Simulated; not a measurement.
# SrHfO3 (model cell, started as cubic perovskite with Hf in the octahedra): a soft mode frozen in

Which phase does SrHfO3 (model cell, started as cubic perovskite with Hf in the octahedra) fall into along its unstable mode, and how much energy does it gain?

Main program and level: unnamed code; DFT PBEsol, scalar-relativistic, plane waves, PAW; PAW set soft_1.

This is a report of a sequence of runs, with most program output left out.

The structure was built from a prototype and need not be the compound's stable phase.

## Step 1: Starting point

It takes space group Pm-3m (No. 221, cubic). Conventional cell: a = 4.106 Å, b = 4.106 Å, c = 4.106 Å, α = 90.00°, β = 90.00°, γ = 90.00°. Sr has 12 O at 2.90 Å nearest. Nearest to Hf lie 6 O at 2.05 Å. Nearest to O lie 2 Hf at 2.05 Å and 4 Sr at 2.90 Å. Farther neighbours and most contacts between anions are not listed.

As a file:

```cif
data_structure
_symmetry_space_group_name_H-M 'Pm-3m'
_symmetry_Int_Tables_number 221
_cell_length_a 4.1063
_cell_length_b 4.1063
_cell_length_c 4.1063
_cell_angle_alpha 90.000
_cell_angle_beta 90.000
_cell_angle_gamma 90.000
_cell_volume 69.24
loop_
_atom_site_label
_atom_site_type_symbol
_atom_site_symmetry_multiplicity
_atom_site_Wyckoff_symbol
_atom_site_fract_x
_atom_site_fract_y
_atom_site_fract_z
_atom_site_occupancy
Sr1 Sr 1 a 0.00000 0.00000 0.00000 1
Hf1 Hf 1 b 0.50000 0.50000 0.50000 1
O1 O 3 c 0.50000 0.50000 0.00000 1
```

## Step 2: Response at finite wavevector

The cell comes from relaxations at this level that are not shown. Stability and thermal properties need the whole zone. Linear response on a 4×4×4 q mesh gives force constants as far as a supercell of that size would, and the tensors from the zone-centre run are typed in so that the long-range dipole term is interpolated apart.

input.yaml reads:

```yaml
crystal:
  lattice:
    - [4.1062838629, 0.0, 0.0]
    - [0.0, 4.1062838629, 0.0]
    - [0.0, 0.0, 4.1062838629]
  atoms:
    - { symbol: Sr, position: [0.0, 0.0, 0.0] }
    - { symbol: Hf, position: [0.5, 0.5, 0.5] }
    - { symbol: O, position: [0.5, 0.5, 0.0] }
    - { symbol: O, position: [0.5, 0.0, 0.5] }
    - { symbol: O, position: [0.0, 0.5, 0.5] }
kpoints:
  mp_grid: { grid: [8, 8, 8] }
hamiltonian:
  xc: pbesol
  pseudopotentials: { kind: paw, paw: { folder: soft_1 }, xc_functional: pbe }
scf:
  occupations: { method: fixed }
output:
  eigenvalues: true
phonons:
  method: dfpt
  qmesh: [4, 4, 4]
  temperatures: { t_max: 1000, t_step: 50 }
  qpath:
    path:
      - [[0.0, 0.0, 0.0], [0.0, 0.5, 0.0], [0.5, 0.5, 0.0], [0.0, 0.0, 0.0], [0.5, 0.5, 0.5], [0.0, 0.5, 0.0]]
      - [[0.5, 0.5, 0.5], [0.5, 0.5, 0.0]]
    npoints: 10
  non_analytic_term:
    high_frequency_dielectric_tensor: [[4.4716, 0.0, 0.0], [0.0, 4.4716, 0.0], [0.0, 0.0, 4.4716]]
    born_effective_charges:
      - { species: Sr, tensor: [[2.5895, 0.0, 0.0], [0.0, 2.5895, 0.0], [0.0, 0.0, 2.5895]] }
      - { species: Hf, tensor: [[5.7673, 0.0, 0.0], [0.0, 5.7673, 0.0], [0.0, 0.0, 5.7673]] }
      - { species: O, tensor: [[-1.8567, 0.0, 0.0], [0.0, -1.8567, 0.0], [0.0, 0.0, -4.6434]] }
      - { species: O, tensor: [[-1.8567, 0.0, 0.0], [0.0, -4.6434, 0.0], [0.0, 0.0, -1.8567]] }
      - { species: O, tensor: [[-4.6434, 0.0, 0.0], [0.0, -1.8567, 0.0], [0.0, 0.0, -1.8567]] }
    source: "zone-centre run at this cell"
```

On the command line:

```console
$ dft run input.yaml --threads 8 --pin off --max-ram 16384MiB --backend cpu --events-out ev --progress --plain --runs-dir out
```

Wall time 11 min (8 threads of Intel Xeon at 2.70GHz, shared host); peak memory 2.9 GiB; 68 min of CPU time.

This step gave:

```
gap on the k-mesh                                       : 3.724 eV
volume per atom                                         : 13.85 Å³
sum-rule residual before enforcement                    : 8.20e-5 eV/Å²
lowest frequency on the path                            : -175.8 cm⁻¹
point group                                             : m-3m
highest frequency on the path or at a solved wavevector : 866.0 cm⁻¹
highest optical mode at the zone centre (no LO-TO term) : 587.7 cm⁻¹
lowest optical zone-centre mode                         : -58.74 cm⁻¹
lowest mode on the q mesh (acoustic modes at Γ apart)   : -175.8 cm⁻¹
```

Frequencies (cm⁻¹) solved at each irreducible wavevector; negative means imaginary. Frequencies by wavevector, by row:

| q in reciprocal lattice units | star | mode 1 | mode 2 | mode 3 | mode 4 | mode 13 | mode 14 | mode 15 |
| --- | --- | --- | --- | --- | --- | --- | --- | --- |
| 0 0 0 | 1 | -58.7 | -58.7 | -58.7 | 0 | 587.7 | 587.7 | 587.7 |
| 0 0 0.25 | 6 | -14.2 | -14.2 | 51.6 | 51.6 | 583.8 | 583.8 | 777.6 |
| 0 0 -0.5 | 3 | 46.2 | 46.2 | 64.8 | 64.8 | 579.6 | 579.6 | 798.2 |
| 0 0.25 0.25 | 12 | -61 | 38.9 | 39 | 84.8 | 580 | 624.3 | 798.7 |
| 0 0.25 -0.5 | 12 | -85.8 | 43 | 55.9 | 61.7 | 575.9 | 631 | 818.4 |
| 0 -0.5 -0.5 | 3 | -163.6 | -19.4 | -19.4 | 64 | 571.8 | 649.8 | 838.4 |
| 0.25 0.25 0.25 | 8 | -70.5 | -39.1 | -39.1 | 66.4 | 620.2 | 620.2 | 817.4 |
| 0.25 0.25 -0.5 | 12 | -108.3 | -67.7 | -17.5 | 58 | 616 | 632.6 | 835.2 |
| 0.25 -0.5 -0.5 | 6 | -169.7 | -93.2 | -93.2 | 67.4 | 618.5 | 645.1 | 852 |
| -0.5 -0.5 -0.5 | 1 | -175.8 | -175.8 | -175.8 | 68.3 | 640.4 | 640.4 | 866 |

Interpolated from a 4×4×4 q mesh, with the LO-TO term (at Γ the limit along the path; where Γ stands inside the path, tables give the limit on arrival). Phonon branches along the path, in cm⁻¹:

| point | branch 1 | branch 2 | branch 3 | branch 4 | branch 12 | branch 13 | branch 14 | branch 15 |
| --- | --- | --- | --- | --- | --- | --- | --- | --- |
| Γ | -59 | -59 | 0 | 0 | 348 | 588 | 588 | 752 |
| halfway | -14 | -14 | 52 | 52 | 361 | 584 | 584 | 778 |
| X | 46 | 46 | 65 | 65 | 372 | 580 | 580 | 798 |
| halfway | -86 | 43 | 56 | 62 | 379 | 576 | 631 | 818 |
| M | -164 | -19 | -19 | 64 | 387 | 572 | 650 | 838 |
| halfway | -61 | 39 | 39 | 85 | 370 | 580 | 624 | 799 |
| Γ | -59 | -59 | 0 | 0 | 348 | 588 | 588 | 752 |
| halfway | -70 | -39 | -39 | 66 | 371 | 620 | 620 | 817 |
| R | -176 | -176 | -176 | 68 | 366 | 640 | 640 | 866 |
| halfway | -108 | -68 | -18 | 58 | 375 | 616 | 633 | 835 |
| X | 46 | 46 | 65 | 65 | 372 | 580 | 580 | 798 |
| jump to R | -176 | -176 | -176 | 68 | 366 | 640 | 640 | 866 |
| halfway | -170 | -93 | -93 | 67 | 376 | 618 | 645 | 852 |
| M | -164 | -19 | -19 | 64 | 387 | 572 | 650 | 838 |

Symmetry leaves 10 wavevectors to solve. The lowest mode among them, the acoustic zeros apart, lies at q = (-0.5, -0.5, -0.5) and is imaginary, 175.8i cm⁻¹, so the energy falls along it.

## Step 3: The mode frozen in, largest atomic shift 0 Å

The mode followed lies at q = (-0.5, -0.5, -0.5) with frequency 175.8i cm⁻¹ and is 3-fold degenerate, the softest among the wavevectors solved. At small amplitude the distorted cell has space group no. 74 by a symmetry search on the positions. The undistorted cell that holds it gives the zero of energy on the same k mesh.

System of this step: SrHfO3 (model cell, started as cubic perovskite with Hf in the octahedra). Symmetry: Pm-3m, No. 221, cubic system. The conventional cell has a = 4.106 Å, b = 4.106 Å, c = 4.106 Å, α = 90.00°, β = 90.00°, γ = 90.00°. Nearest to Sr lie 12 O at 2.90 Å. Nearest to Hf lie 6 O at 2.05 Å. Nearest to O lie 2 Hf at 2.05 Å and 4 Sr at 2.90 Å. Farther neighbours and most contacts between anions are not listed.

input.yaml reads:

```yaml
crystal:
  lattice:
    - [4.1062838629, 4.1062838629, 0.0]
    - [4.1062838629, 0.0, 4.1062838629]
    - [4.1062838629, 0.0, -4.1062838629]
  atoms:
    - { symbol: Sr, position: [0.0, 0.5, 0.5] }
    - { symbol: Sr, position: [0.0, 0.0, 0.0] }
    - { symbol: Hf, position: [0.5, 0.25, 0.75] }
    - { symbol: Hf, position: [0.5, 0.75, 0.25] }
    - { symbol: O, position: [0.5, 0.5, 0.5] }
    - { symbol: O, position: [0.5, 0.0, 0.0] }
    - { symbol: O, position: [0.0, 0.0, 0.5] }
    - { symbol: O, position: [0.0, 0.5, 0.0] }
    - { symbol: O, position: [0.5, 0.0, 0.5] }
    - { symbol: O, position: [0.5, 0.5, 0.0] }
kpoints:
  mp_grid: { grid: [6, 6, 6] }
hamiltonian:
  xc: pbesol
  pseudopotentials: { kind: paw, paw: { folder: soft_1 }, xc_functional: pbe }
scf:
  occupations: { method: gaussian, width: 0.02 }
output:
  forces: true
  stress: true
  eigenvalues: true
```

The job ended after 3.4 s (8 threads; peak memory 0.76 GiB).

Numbers from this step:

```yaml
pressure: -0.005515 GPa
energy_from_the_undistorted_cell: 0 meV/atom
```

At this level the gap is 3.72 eV on the k-mesh of the self-consistent run, which can miss the band edges.

## Step 4: The mode frozen in, largest atomic shift 0.45 Å

The atoms are moved along the unstable eigenvector, the largest shift by 0.45 Å, with the cell fixed.

input.yaml, the sections that differ from step 3:

```yaml
crystal:
  lattice:
    - [4.1062838629, 4.1062838629, 0.0]
    - [4.1062838629, 0.0, 4.1062838629]
    - [4.1062838629, 0.0, -4.1062838629]
  atoms:
    - { symbol: Sr, position: [0.0, 0.5, 0.5] }
    - { symbol: Sr, position: [0.0, 0.0, 0.0] }
    - { symbol: Hf, position: [0.5, 0.25, 0.75] }
    - { symbol: Hf, position: [0.5, 0.75, 0.25] }
    - { symbol: O, position: [0.4225094849, 0.5774905151, 0.5774905151] }
    - { symbol: O, position: [0.5774905151, -0.0774905151, -0.0774905151] }
    - { symbol: O, position: [0.0, 0.0387452575, 0.4612547425] }
    - { symbol: O, position: [0.0, 0.4612547425, 0.0387452575] }
    - { symbol: O, position: [0.5, 0.0387452575, 0.4612547425] }
    - { symbol: O, position: [0.5, 0.4612547425, 0.0387452575] }
# kpoints, hamiltonian, scf, output: as in step 3
```

It took 6.4 s on 8 threads; peak memory 0.89 GiB; 41 s of CPU time.

This step gave:

| Item | Value |
| --- | --- |
| pressure | -3.398 GPa |
| gap on the k-mesh | 3.946 eV |
| energy from the undistorted cell | -35.17 meV/atom |

The energy, extrapolated to zero smearing, is -35.17 meV/atom against the undistorted cell.

The run ends at a pressure of -3.40 GPa, with forces up to 0.36 eV/Å.

## Step 5: Energy along the mode, all amplitudes (two of the runs are shown above)

An imaginary frequency means negative curvature, so the energy should fall and then rise again as anharmonic terms take over.

This step gave:

| Property | Result |
| --- | --- |
| depth at the lowest point sampled | 35.17 meV/atom |
| largest atomic shift at that point | 0.45 Å |

The energy from the parent by largest atomic shift:

| largest atomic shift (Å) | energy from the parent (meV/atom) |
| --- | --- |
| 0.000 | 0 |
| 0.040 | -0.579 |
| 0.080 | -2.29 |
| 0.140 | -6.74 |
| 0.220 | -15.3 |
| 0.320 | -27.1 |
| 0.450 | -35.2 |
| 0.600 | -14.1 |

Displacement at unit largest shift by atom:

| atom | x (Å) | y (Å) | z (Å) | size |
| --- | --- | --- | --- | --- |
| Sr1 | 0.000 | 0.000 | 0.000 | 0.000 |
| Sr2 | 0.000 | 0.000 | 0.000 | 0.000 |
| Hf3 | 0.000 | 0.000 | 0.000 | 0.000 |
| Hf4 | 0.000 | 0.000 | 0.000 | 0.000 |
| O5 | 0.707 | -0.707 | 0.000 | 1.000 |
| O6 | -0.707 | 0.707 | 0.000 | 1.000 |
| O7 | 0.000 | 0.000 | 0.707 | 0.707 |
| O8 | 0.000 | 0.000 | -0.707 | 0.707 |
| O9 | 0.000 | 0.000 | 0.707 | 0.707 |
| O10 | 0.000 | 0.000 | -0.707 | 0.707 |

The lowest of the steps tried is at 0.45 Å, 35.2 meV/atom below the parent; the bottom of the well need not coincide with a step.

## Step 6: Relaxation from the frozen mode

Starting from the lowest point found, all atoms and the cell are let go, so that strain and other modes of the same symmetry can join in.

Changes to input.yaml since step 4:

```diff
@@ -22,3 +22,3 @@
 scf:
-  occupations: { method: gaussian, width: 0.02 }
+  occupations: { method: fixed }
 output:
@@ -27 +27,6 @@
   eigenvalues: true
+relax:
+  adjacent_minimum: "off"
+  f_tol: 0.002
+  max_steps: 120
+  cell: { stress_tol: 0.03 }
```

Elapsed: 56 s, on 8 threads; peak memory 0.94 GiB; 6.2 min of CPU time.

Relaxation path:

| step | energy less that of the first step (eV) | largest force component (eV/Å) | pressure (GPa) | volume (Å³) |
| --- | --- | --- | --- | --- |
| 1 | 0.0000 | 0.2518 | -3.40 | 138.48 |
| 2 | -0.0461 | 0.2654 | 2.24 | 133.70 |
| 3 | -0.0756 | 0.0836 | 0.71 | 134.76 |
| 4 | -0.0795 | 0.0219 | 0.06 | 135.28 |
| 5 | -0.0798 | 0.0123 | 0.07 | 135.17 |
| 6 | -0.0800 | 0.0023 | -0.01 | 135.26 |
| 7 | -0.0800 | 0.0001 | 0.00 | 135.25 |
| 8* | -0.0732 | 0.0002 | -0.09 | 135.25 |
| 9 | -0.0734 | 0.0001 | 0.00 | 135.17 |
| 10* | -0.0732 | 0.0001 | 0.00 | 135.17 |

Relaxation steps marked * repeat the geometry before them on a plane-wave basis chosen anew for their cell, so energy and pressure can jump there. Relaxation step 5 was tried and not accepted.

The run keeps the 8 symmetry operations that it works with, so distortions that break them were not tested.

| conventional cell, symmetrised | before | after | change |
| --- | --- | --- | --- |
| a (Å) | 5.807 | 5.769 | -0.7 % |
| b (Å) | 8.213 | 8.100 | -1.4 % |
| c (Å) | 5.807 | 5.786 | -0.4 % |
| volume (Å³/atom) | 13.85 | 13.52 | -2.4 % |

The atoms that moved most (Å, as changes of fractional coordinates times the final cell):

| atom | dx | dy | dz | length |
| --- | --- | --- | --- | --- |
| Sr1 | -0.042 | 0.042 | 0.000 | 0.060 |
| Sr2 | 0.042 | -0.042 | 0.000 | 0.060 |
| O8 | 0.000 | 0.000 | -0.045 | 0.045 |
| O7 | 0.000 | 0.000 | 0.045 | 0.045 |
| O9 | 0.000 | 0.000 | 0.045 | 0.045 |
| O10 | 0.000 | 0.000 | -0.045 | 0.045 |
| O5 | 0.014 | -0.014 | 0.000 | 0.019 |
| O6 | -0.014 | 0.014 | 0.000 | 0.019 |

Numbers from this step:

```yaml
pressure: 1.37e-4 GPa
gap_on_the_k_mesh: 4.002 eV
volume_per_atom: 13.52 Å³
```

The distorted start has space group Imma; the relaxation ends in Imma.

## Step 7: The new phase in its own primitive cell

The relaxed structure is symmetrised, reduced to its primitive cell and relaxed tightly, as its phonons need.

input.yaml, the sections that differ from step 6:

```yaml
crystal:
  lattice:
    - [-2.8842504591, 4.0498658922, 2.8930430533]
    - [2.8842504591, -4.0498658922, 2.8930430533]
    - [2.8842504591, 4.0498658922, -2.8930430533]
  atoms:
    - { symbol: Sr, position: [0.2396517938, 0.9896517938, 0.25] }
    - { symbol: Sr, position: [0.7603482062, 0.0103482062, 0.75] }
    - { symbol: Hf, position: [0.5, 0.5, 0.0] }
    - { symbol: Hf, position: [0.0, 0.5, 0.5] }
    - { symbol: O, position: [0.3308599843, 0.5808599843, 0.75] }
    - { symbol: O, position: [0.6691400157, 0.4191400157, 0.25] }
    - { symbol: O, position: [0.2057006064, 0.0, 0.7057006064] }
    - { symbol: O, position: [0.7942993936, 0.0, 0.2942993936] }
    - { symbol: O, position: [0.2057006064, 0.5, 0.2057006064] }
    - { symbol: O, position: [0.7942993936, 0.5, 0.7942993936] }
relax:
  adjacent_minimum: "off"
  f_tol: 0.001
  max_steps: 60
  cell: { stress_tol: 0.01 }
# kpoints, hamiltonian, scf, output: as in step 6
```

It took 12 s on 8 threads; peak memory 0.9 GiB.

Little changed from the start: no atom moved by 0.005 Å and no cell edge by 0.1 %.

This step gave:

- pressure: 1.31e-4 GPa
- direct gap on mesh: 4.002 eV

The largest force component left is 0.10 meV/Å and the pressure is 0.000 GPa, within the tolerances set. The cell now holds 13.52 Å³/atom.

[end of part 1 of 2]

[Logs are printed without paths, hosts, clocks, repeated set-up lines and the standing remarks that a program may print on its own settings, such as how far it seeks lower states.]

[Hosts, paths, dates, database ids (printed as entryN), source tags and the programs' standing remarks are cut or masked in the printed files.]
